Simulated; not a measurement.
# HfGe2As4 bilayer, AB: dipole of the cell against applied field, fitted and tested on a withheld row

System: HfGe2As4 bilayer, AB, 8 As, 4 Ge and 2 Hf in the cell. Cell as run: a = 3.823, b = 3.823, c = 40.993 Å, angles 90.0, 90.0, 120.0°, 14 atoms. From the study “HfGe2As4 bilayer (AB) in a perpendicular field”.

Method: plane-wave DFT, PBE-D3(BJ), built-in PAW; response to a field along the normal, atoms held. The program's warnings: xc potential rough in thin density. There is no gap over 0.03 eV, with or without the field. The main runs have no spin polarisation; a magnetic state could lie lower and would change these results. Spin-orbit coupling is left out, which matters for the bands of elements this heavy. The outer anions sit over the metal atoms, one of several polytypes of such layers and not the lowest for every compound.

Results; the value marked ? is withheld:

```csv
applied field (V/Å),dipole of the cell (e·Å)
-0.05,?
0,-0.0008
0.05,0.0869
0.1,0.1746
0.2,0.3501
0.3,0.5256
```

**Question.** What dipole of the cell should the row at applied field = -0.05 V/Å hold? Fit a suitable law to the other rows.

**Law.** In a weak field the induced dipole is proportional to the field, so the points should lie on a straight line whose intercept is the permanent dipole. In symbols, p = c0 + c1 F, with dipole of the cell in e·Å.

**Fit.** Least squares on 5 rows: the means are 0.13 for F and 0.22728 for the value; the sums about the means are Sxx = 0.058 and Sxy = 0.101773. So c1 = Sxy/Sxx = 1.75471 and c0 = 0.22728 − c1 × 0.13 = -8.3190e-4.

```csv
applied field (V/Å),computed,fit,computed − fit
0,-0.0008,-0.00083,0.00003
0.05,0.0869,0.08690,0.00000
0.1,0.1746,0.17464,-0.00004
0.2,0.3501,0.35011,-0.00001
0.3,0.5256,0.52558,0.00002
```

The slope, 1.75 e Å²/V, is the response of the cell; times 14.40 eV Å it is a polarisability volume α of 25.3 Å³. Over the cell's area of 12.66 Å², 4πα/A = 25.1 Å, which in a slab model is d (1 − 1/ε).

**Prediction.** At applied field = -0.05 V/Å the law predicts -0.08857 e·Å. The computed value is -0.0885 e·Å, within one unit of its last digit of the prediction. The row lies beyond the fitted rows, so this is an extrapolation. The miss is of the size of the rounding of the printed values.

Wall times in the study that this comes from, which may hold more runs than are used here (PBE-D3(BJ), HfGe2As4, 14 atoms, k-mesh 12×12×1, cutoff 420 eV), all on 4 threads of AMD EPYC 7R13 (Zen 3), shared host:

| run | runs | wall time |
| --- | --- | --- |
| SCF, bands and DOS | 2 | 1.9 to 2.5 min each |
| SCF and bands | 4 | 90 s to 1.9 min each |

[Logs are printed without paths, hosts, clocks, repeated set-up lines and the standing remarks that a program may print on its own settings, such as how far it seeks lower states.]

[Hosts, paths, dates, database ids (printed as entryN), source tags and the programs' standing remarks are cut or masked in the printed files.]

[Maps of the electrostatic potential energy from the program leave out the sawtooth potential of an applied field or a dipole correction, so their vacuum need not be flat; planar profiles and work functions include it.]
